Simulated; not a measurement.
# SrGeAu in the AlB2 type: phonon-mediated transition temperature

Aim: the phonon-mediated transition temperature of SrGeAu in the AlB2 type at ambient pressure, over a range of μ*. The cell shown first is a relaxed one, from steps not shown here.

Calculated with an electronic-structure code; DFT PBEsol, scalar-relativistic, plane waves, PAW; PAW set soft_1.

The structure was built from a prototype and need not be the compound's stable phase.

## (1) The cell after earlier relaxation steps

Symmetry: P-6m2, No. 187, hexagonal system. Conventional cell: a = 4.438 Å, b = 4.438 Å, c = 4.293 Å, α = 90.00°, β = 90.00°, γ = 120.00°. Nearest to Sr lie 6 Au at 3.34 Å and 6 Ge at 3.34 Å. Nearest to Ge lie 3 Au at 2.56 Å and 6 Sr at 3.34 Å. Au has 3 Ge at 2.56 Å and 6 Sr at 3.34 Å nearest. Farther neighbours are not listed.

## (2) Resistivity: q 3×3×2, k 6×6×6, scattering 8×8×8

The run that gives the couplings also evaluates McMillan's and Allen and Dynes's formulas and, where asked, the Eliashberg equations, over a range of μ*.

Contents of input.yaml:

```yaml
crystal:
  lattice:
    - [4.4379091606, -2.7129e-06, 0.0]
    - [-2.2189522309, 3.8433434292, 0.0]
    - [0.0, 0.0, 4.293448008]
  atoms:
    - { symbol: Sr, position: [0.0, 0.0, 0.0] }
    - { symbol: Ge, position: [0.3333333333, 0.6666666667, 0.5] }
    - { symbol: Au, position: [0.6666666667, 0.3333333333, 0.5] }
kpoints:
  mp_grid: { grid: [6, 6, 6] }
hamiltonian:
  xc: pbesol
  pseudopotentials: { kind: paw, paw: { folder: soft_1 }, xc_functional: pbe }
scf:
  occupations: { method: methfessel_paxton, width: 0.2 }
output:
  eigenvalues: true
phonons:
  method: dfpt
  qmesh: [3, 3, 2]
  temperatures: { t_max: 1000, t_step: 50 }
  qpath:
    path:
      - [[0.0, 0.0, 0.0], [0.5, 0.0, 0.0], [0.33333333, 0.33333333, 0.0], [0.0, 0.0, 0.0], [0.0, 0.0, 0.5], [0.5, 0.0, 0.5], [0.33333333, 0.33333333, 0.5], [0.0, 0.0, 0.5]]
      - [[0.5, 0.0, 0.5], [0.5, 0.0, 0.0]]
      - [[0.33333333, 0.33333333, 0.5], [0.33333333, 0.33333333, 0.0]]
    npoints: 10
  electrical_resistivity:
    mesh: [8, 8, 8]
    temperatures: [20.0, 50.0, 77.0, 100.0, 150.0, 200.0, 300.0, 400.0, 600.0, 800.0]
  superconductivity: { mesh: [8, 8, 8] }
```

Command:

```
$ dft run input.yaml --threads 4 --pin off --max-ram 12288MiB --backend cpu --events-out ev --progress --plain --runs-dir out
```

Numbers of over 12 decimals in the logs are rounded to 6 here.

Log:

```text
Engine: dft, aarch64-unknown-linux-gnu
Pseudopotentials: kind: paw
Pseudopotential: Sr, paw, valence charge 10, recommended cutoff 420 eV (normal), soft_1/Sr.paw
Pseudopotential: Ge, paw, valence charge 14, recommended cutoff 420 eV (normal), soft_1/Ge.paw
Pseudopotential: Au, paw, valence charge 19, recommended cutoff 420 eV (normal), soft_1/Au.paw
Functional definition: PBEsol
  exchange = pbesol_x
  correlation = pbesol_c
Crystal: 3 atoms, lattice volume = 73.231 Å³
Basis set: ecut = 420 eV, 1461 PW (Γ), exchange–correlation on 60×60×60 points (8 copies of the dense FFT grid, shifted against one another)
Bands: 26, of which v1, the nominal top of the filled ones, is band 22 counted from 1 (21 counted from 0)
Symmetry: 12 space group operations
k-points: 28 of 216 (time reversal used)
Non-local potential: Sr, projectors of the file, l = 0: 3, l = 1: 2, l = 2: 2
Non-local potential: Ge, projectors of the file, l = 0: 2, l = 1: 2, l = 2: 3, l = 3: 1
Non-local potential: Au, projectors of the file, l = 0: 3, l = 1: 2, l = 2: 2, l = 3: 1
PAW form: soft (Blöchl's): semilocal exchange-correlation on the pseudo side does not see the compensation charge
PAW frozen core: Sr, regenerated for the run's functional, and the local potential with it (the file was generated under x = pbe(κ = 0.804, μ = 0.219515), c = pbe(β = 0.066725))
PAW frozen core: Ge, regenerated for the run's functional, and the local potential with it (the file was generated under x = pbe(κ = 0.804, μ = 0.219515), c = pbe(β = 0.066725))
PAW frozen core: Au, regenerated for the run's functional, and the local potential with it (the file was generated under x = pbe(κ = 0.804, μ = 0.219515), c = pbe(β = 0.066725))
PAW one-centre angular grid: Sr, 110 points (default); XC on 64 Gauss nodes
PAW one-centre angular grid: Ge, 590 points (default); XC on 64 Gauss nodes
PAW one-centre angular grid: Au, 590 points (default); XC on 64 Gauss nodes
Initial density: superposition of atomic densities (chi_scale 0.1, normalization cell, long waves kept (reshape's long-wave potential 0.00 eV rms))
Initial wavefunctions: pseudopotential atomic-orbital guess
Functional: x = pbesol(κ = 0.804, μ = 0.123457), c = pbesol(β = 0.046)
SCF iter   1: F=—  HF=-20766.213963 eV  |F-HF|=—  |Δ(HF+E_count)|=         —  Δρ=2.11e-1  dr2=6.32e1  ethr=3.10e-3  ⟨swp⟩=7.5  Hψ=3822  notcnv=0
preconditioner: auto → Kerker (q_TF=auto, 2.497 Å⁻¹)  [metal: Δε(μ)=0.010 eV  Ē_g=9.746 eV  σ=0.200 eV  W_gap=0.04  n_scr=20 (ndim 8)  ℏωp=20.8 eV  f_vac=0.000  D(μ)=4.15/eV (n_scr^D=40)]
SCF iter   2: F=—  HF=-20759.328255 eV  |F-HF|=—  |Δ(HF+E_count)|=    6.89e0  S|Δr|=    0.00e0  Δρ=9.31e-2  dr2=1.36e1  ethr=3.10e-3  ⟨swp⟩=3.1  Hψ=1742  notcnv=0  defer=1
SCF iter   3: F=—  HF=-20757.079968 eV  |F-HF|=—  |Δ(HF+E_count)|=    2.25e0  S|Δr|=    0.00e0  Δρ=2.62e-2  dr2=1.40e0  ethr=3.10e-3  ⟨swp⟩=3.3  Hψ=1403  notcnv=0  defer=3
SCF iter   4: F=—  HF=-20756.700823 eV  |F-HF|=—  |Δ(HF+E_count)|=   3.79e-1  S|Δr|=    0.00e0  Δρ=5.72e-3  dr2=3.73e-2  ethr=3.10e-3  ⟨swp⟩=2.8  Hψ=1241  notcnv=0  defer=3
SCF iter   5: F=—  HF=-20756.696303 eV  |F-HF|=—  |Δ(HF+E_count)|=   4.52e-3  S|Δr|=    0.00e0  Δρ=2.79e-3  dr2=9.16e-3  ethr=8.66e-5  ⟨swp⟩=2.0  Hψ=1256  notcnv=0  defer=3
SCF iter   6: F=—  HF=-20756.689343 eV  |F-HF|=—  |Δ(HF+E_count)|=   6.96e-3  S|Δr|=    0.00e0  Δρ=1.25e-3  dr2=3.21e-3  ethr=2.13e-5  ⟨swp⟩=2.0  Hψ=1182  notcnv=0  defer=3
SCF iter   7: F=—  HF=-20756.688637 eV  |F-HF|=—  |Δ(HF+E_count)|=   7.06e-4  S|Δr|=    0.00e0  Δρ=3.72e-4  dr2=1.45e-4  ethr=7.46e-6  ⟨swp⟩=2.0  Hψ=956  notcnv=0  defer=3
SCF iter   8: F=—  HF=-20756.688630 eV  |F-HF|=—  |Δ(HF+E_count)|=   6.24e-6  S|Δr|=    0.00e0  Δρ=8.38e-5  dr2=7.57e-6  ethr=3.37e-7  ⟨swp⟩=2.0  Hψ=965  notcnv=0  defer=3
SCF iter   9: F=—  HF=-20756.688613 eV  |F-HF|=—  |Δ(HF+E_count)|=   1.73e-5  S|Δr|=    0.00e0  Δρ=3.35e-5  dr2=2.14e-6  ethr=1.76e-8  ⟨swp⟩=2.1  Hψ=1097  notcnv=0  defer=3
SCF iter  10: F=—  HF=-20756.688616 eV  |F-HF|=—  |Δ(HF+E_count)|=   2.86e-6  S|Δr|=    0.00e0  Δρ=1.01e-5  dr2=1.85e-7  ethr=4.97e-9  ⟨swp⟩=2.0  Hψ=1037  notcnv=0  defer=3
[...]
SCF 1 converged in 15 iterations: F = -20756.688616 eV  dr2 = 3.99e-12
  greatest PAW one-centre occupation: 1.000 electrons in one spin orbital (limit 2), on the Au atom at site 2 (counted from 0), in its partial waves of l = 0
phonons: the bands overlap, so this run is a metal and interpolates without the dipole-dipole term. If the crystal is really an insulator or semiconductor, its LO-TO splitting is missing
NSCF: frozen V_eff on 28 k-points
NSCF: frozen V_eff on 80 k-points
DFPT response loops at q = (0, 0, 0) (fractional): preconditioner auto → Kerker (q_TF=auto, 2.497 Å⁻¹) (partly filled bands, converged f_vac=0.000); β = 1.00, the filter's whole step (`scf.mixing.beta` (0.50) is not read by the response loops under this deck's `scf.mixing.preconditioner`; to damp them name `kerker` or `kerker_dos`, under which they read `scf.mixing.beta`, and type it under 1.00, their step now; both keys bind the ground state too); Broyden in place of MSR1
NSCF: frozen V_eff on 160 k-points
DFPT response loops at q = (0, 0, -0.5) (fractional): mixed as the last ones told, above
NSCF: frozen V_eff on 288 k-points
DFPT response loops at q = (0, 0.333333, 0) (fractional): mixed as the last ones told, above
NSCF: frozen V_eff on 288 k-points
DFPT response loops at q = (0, 0.333333, -0.5) (fractional): mixed as the last ones told, above
NSCF: frozen V_eff on 288 k-points
DFPT response loops at q = (0.333333, 0.333333, 0) (fractional): mixed as the last ones told, above
NSCF: frozen V_eff on 288 k-points
DFPT response loops at q = (0.333333, 0.333333, -0.5) (fractional): mixed as the last ones told, above
[...]
SCF iter   6: F=—  HF=-20756.689343 eV  |F-HF|=—  |Δ(HF+E_count)|=   6.96e-3  S|Δr|=    0.00e0  Δρ=1.25e-3  dr2=3.21e-3  ethr=2.13e-5  ⟨swp⟩=2.0  Hψ=1182  notcnv=0  defer=3
SCF iter   7: F=—  HF=-20756.688637 eV  |F-HF|=—  |Δ(HF+E_count)|=   7.06e-4  S|Δr|=    0.00e0  Δρ=3.72e-4  dr2=1.45e-4  ethr=7.46e-6  ⟨swp⟩=2.0  Hψ=956  notcnv=0  defer=3
SCF iter   8: F=—  HF=-20756.688630 eV  |F-HF|=—  |Δ(HF+E_count)|=   6.24e-6  S|Δr|=    0.00e0  Δρ=8.38e-5  dr2=7.57e-6  ethr=3.37e-7  ⟨swp⟩=2.0  Hψ=965  notcnv=0  defer=3
SCF iter   9: F=—  HF=-20756.688613 eV  |F-HF|=—  |Δ(HF+E_count)|=   1.73e-5  S|Δr|=    0.00e0  Δρ=3.35e-5  dr2=2.14e-6  ethr=1.76e-8  ⟨swp⟩=2.1  Hψ=1097  notcnv=0  defer=3
[...]
150.00      2.5458e1              no      1.5816e1      1.5816e1      4.4740e1        2.9253e1          2.2624e1
    200.00      3.4612e1              no      2.1805e1      2.1805e1      6.0225e1        3.9655e1          3.0808e1
    300.00      5.2139e1              no      3.3439e1      3.3439e1      8.9539e1        5.9523e1          4.6554e1
    400.00      6.8850e1              no      4.4732e1      4.4732e1      1.1709e2        7.8558e1          6.1686e1
    600.00      1.0101e2              no      6.7262e1      6.7262e1      1.6851e2        1.1517e2          9.1162e1
    800.00      1.3203e2              no      8.9952e1      8.9952e1      2.1619e2        1.5066e2          1.1998e2
  mean free path at 20 K (of a tensor a third of its trace): 504 nm by what each carries, 386 by the Fermi surface alone
  Hall coefficient in a weak field at 20 K (a third of the trace): 4.649e-10 m³/C (how far it moves between the two finest meshes is not known); by each state's relaxation time: 4.770e-10 m³/C; by a constant relaxation time: 4.691e-10 m³/C
  mean free path at 50 K (of a tensor a third of its trace): 49.8 nm by what each carries, 42.2 by the Fermi surface alone
  Hall coefficient in a weak field at 50 K (a third of the trace): 4.719e-10 m³/C (how far it moves between the two finest meshes is not known); by each state's relaxation time: 3.915e-10 m³/C; by a constant relaxation time: 4.616e-10 m³/C
  mean free path at 77 K (of a tensor a third of its trace): 23.9 nm by what each carries, 20.9 by the Fermi surface alone
  Hall coefficient in a weak field at 77 K (a third of the trace): 4.548e-10 m³/C (how far it moves between the two finest meshes is not known); by each state's relaxation time: 3.759e-10 m³/C; by a constant relaxation time: 4.580e-10 m³/C
  mean free path at 100 K (of a tensor a third of its trace): 16.5 nm by what each carries, 14.5 by the Fermi surface alone
  Hall coefficient in a weak field at 100 K (a third of the trace): 4.475e-10 m³/C (how far it moves between the two finest meshes is not known); by each state's relaxation time: 3.705e-10 m³/C; by a constant relaxation time: 4.560e-10 m³/C
  mean free path at 150 K (of a tensor a third of its trace): 9.95 nm by what each carries, 8.87 by the Fermi surface alone
  Hall coefficient in a weak field at 150 K (a third of the trace): 4.402e-10 m³/C (how far it moves between the two finest meshes is not known); by each state's relaxation time: 3.654e-10 m³/C; by a constant relaxation time: 4.539e-10 m³/C
  mean free path at 200 K (of a tensor a third of its trace): 7.22 nm by what each carries, 6.46 by the Fermi surface alone
  Hall coefficient in a weak field at 200 K (a third of the trace): 4.365e-10 m³/C (how far it moves between the two finest meshes is not known); by each state's relaxation time: 3.625e-10 m³/C; by a constant relaxation time: 4.529e-10 m³/C
  mean free path at 300 K (of a tensor a third of its trace): 4.72 nm by what each carries, 4.23 by the Fermi surface alone
  Hall coefficient in a weak field at 300 K (a third of the trace): 4.301e-10 m³/C (how far it moves between the two finest meshes is not known); by each state's relaxation time: 3.573e-10 m³/C; by a constant relaxation time: 4.517e-10 m³/C
  mean free path at 400 K (of a tensor a third of its trace): 3.54 nm by what each carries, 3.17 by the Fermi surface alone
  Hall coefficient in a weak field at 400 K (a third of the trace): 4.235e-10 m³/C (how far it moves between the two finest meshes is not known); by each state's relaxation time: 3.526e-10 m³/C; by a constant relaxation time: 4.506e-10 m³/C
  mean free path at 600 K (of a tensor a third of its trace): 2.37 nm by what each carries, 2.12 by the Fermi surface alone
  Hall coefficient in a weak field at 600 K (a third of the trace): 4.099e-10 m³/C (how far it moves between the two finest meshes is not known); by each state's relaxation time: 3.426e-10 m³/C; by a constant relaxation time: 4.483e-10 m³/C
  mean free path at 800 K (of a tensor a third of its trace): 1.78 nm by what each carries, 1.60 by the Fermi surface alone
  Hall coefficient in a weak field at 800 K (a third of the trace): 3.971e-10 m³/C (how far it moves between the two finest meshes is not known); by each state's relaxation time: 3.333e-10 m³/C; by a constant relaxation time: 4.455e-10 m³/C
  the resistivity times a path that all electrons share, by the Fermi surface of the deck's mesh alone (a third of the trace): 1.730e-15 Ω·m²
  not converged in the mesh (λ; λ_tr; the resistivity at 20 K by 92.21 %; the resistivity at 50 K by 95.78 %; the resistivity at 77 K by 80.18 %; the resistivity at 100 K by 66.60 %; the resistivity at 150 K by 57.68 %; the resistivity at 200 K by 48.91 %; the resistivity at 300 K by 49.85 %; the resistivity at 400 K by 47.85 %; the resistivity at 600 K by 42.42 %; the resistivity at 800 K by 37.89 %): between neighb [...]
  vibrations of 18 cells: unjudged by the run; compare a larger repeat
  the changes of the potential over all sites missed a rigid shift's by 0.00 % (the site terms' by 0.01 %)
  at the force constants' own smearing the fine mesh and the k-points of their solves give squared frequencies that differ by 58.7 % of the larger at the most, at (0, 0, -0.5)
--- Superconductivity: potentials and phonons of a 3×3×2 supercell ---
           mesh         λ    ħω_log (meV)  μ* declared at (meV)
          8×8×8    0.7216           7.310                9.910
          4×4×4    4.3234          10.878               13.544
  λ by the species' shares of the modes' patterns: Sr 0.1760, Ge 0.2914, Au 0.2542
  with the Fermi level up to 25.7 meV (the hardest mode) off, states and modes as they are: density of states 0.6569 to 2.0435 /eV of one spin and cell, λ 0.7052 to 1.0539
  transition temperature on the deck's mesh (K), isotropic and anisotropic, restricted to the Fermi surface (FSR) and over the full bandwidth (FBW), and the last with the density of states resolved in a narrower window:
        μ*   McMillan   Allen–Dynes      iso. FSR      iso. FBW    aniso. FSR    aniso. FBW  narrow window
      0.08      3.680         3.856         3.552         3.634         4.314         4.216          4.225
      0.10      3.173         3.310         2.982         3.031         3.806         3.699          3.705
      0.12      2.693         2.799         2.466         2.498         3.349         3.242          3.247
      0.13      2.465         2.557         2.229         2.256         3.140         3.036          3.039
      0.14      2.244         2.325         2.005         2.031         2.944         2.844          2.845
      0.16      1.831         1.891         1.599         1.627         2.588         2.498          2.498
      0.20      1.122         1.154         0.950         0.994         2.014         1.948          1.945
  isotope coefficients −∂ln Tc/∂ln M under μ* = 0.13, the force constants as they are, of the isotropic transitions restricted to the Fermi surface and over the full bandwidth: Sr 0.075 and 0.080, Ge 0.255 and 0.269, Au 0.082 and 0.086
  gaps at the Fermi level over the full bandwidth under μ* = 0.1, 0.925 K: 0.213 to 0.970 meV
  gaps at the Fermi level over the full bandwidth under μ* = 0.13, 0.759 K: 0.126 to 0.794 meV
  gaps at the Fermi level over the full bandwidth under μ* = 0.16, 0.625 K: 0.060 to 0.650 meV
  not converged in the mesh (λ, the transition temperature): between neighbouring meshes, the two finest first, λ moves by 499.11 % and the anisotropic transition temperature over the full bandwidth at μ* = 0.13 by 347.55 %; converged means that the two finest part by at most 2.00 % and 5.00 %
  vibrations of 18 cells: unjudged by the run; compare a larger repeat
  the changes of the potential over all sites missed a rigid shift's by 0.00 % (the site terms' by 0.01 %)
  at the force constants' own smearing the fine mesh and the k-points of their solves give squared frequencies that differ by 58.7 % of the larger at the most, at (0, 0, -0.5)
[key lines of the parts left out:]
SCF converged after 15 iterations
Free energy (F): -20756.688616 eV
Fermi energy:    11.154546 eV
```

The job ended after 11 min (4 threads of Arm Neoverse V2, shared host; peak memory 5 GiB; 43 min of CPU time).

Reading the cycles: dr2 is the Hartree energy of the density residual (eV), the measure of convergence; HF is the Harris–Foulkes estimate of the energy, which meets the free energy F at convergence.

This step gave:

| Property | Result |
| --- | --- |
| volume per atom | 24.41 Å³/atom |
| metallic on mesh | yes |
| gap on the k-mesh | 0 eV |
| zero point energy | 0.06003 eV/cell |
| share of imaginary modes in the plain interpolation between solved wavevectors | 0 |
| highest frequency, solved or plainly interpolated | 209.9 cm⁻¹ |
| Debye temperature (second moment) | 220 K |
| resistivity at 300 K | 52.14 μΩ cm, mean of the axes |
| coupling constant λ | 0.7216 |
| density of states at the Fermi level | 0.6777 states/eV a spin and cell |
| log mean phonon energy ħω_log | 7.31 meV |
| transport coupling constant λ_tr | 0.6246, 0.6246, 1.351 (xx, yy, zz) |
| Drude plasma energy | 4.476, 4.476, 4.251 eV (xx, yy, zz) |
| resistivity times mean free path | 18.37, 18.37, 15.16 × 10⁻¹⁶ Ω m² (xx, yy, zz) |
| second-moment phonon energy ħω₂ | 9.91 meV |

Transition temperatures:

```tsv
μ*	McMillan Tc (K)	Allen–Dynes Tc (K)	isotropic Fermi-surface Tc (K)	isotropic full bandwidth Tc (K)	anisotropic Fermi-surface Tc (K)	anisotropic full bandwidth Tc (K)	anisotropic narrow window Tc (K)
0.08	3.68	3.86	3.55	3.63	4.31	4.22	4.22
0.1	3.17	3.31	2.98	3.03	3.81	3.7	3.71
0.12	2.69	2.8	2.47	2.5	3.35	3.24	3.25
0.13	2.46	2.56	2.23	2.26	3.14	3.04	3.04
0.14	2.24	2.32	2.01	2.03	2.94	2.84	2.85
0.16	1.83	1.89	1.6	1.63	2.59	2.5	2.5
0.2	1.12	1.15	0.95	0.994	2.01	1.95	1.94
```

(Continued in part 2 of 2.)

[Logs are printed without paths, hosts, clocks, repeated set-up lines and the standing remarks that a program may print on its own settings, such as how far it seeks lower states.]

[Hosts, paths, dates, database ids (printed as entryN), source tags and the programs' standing remarks are cut or masked in the printed files.]
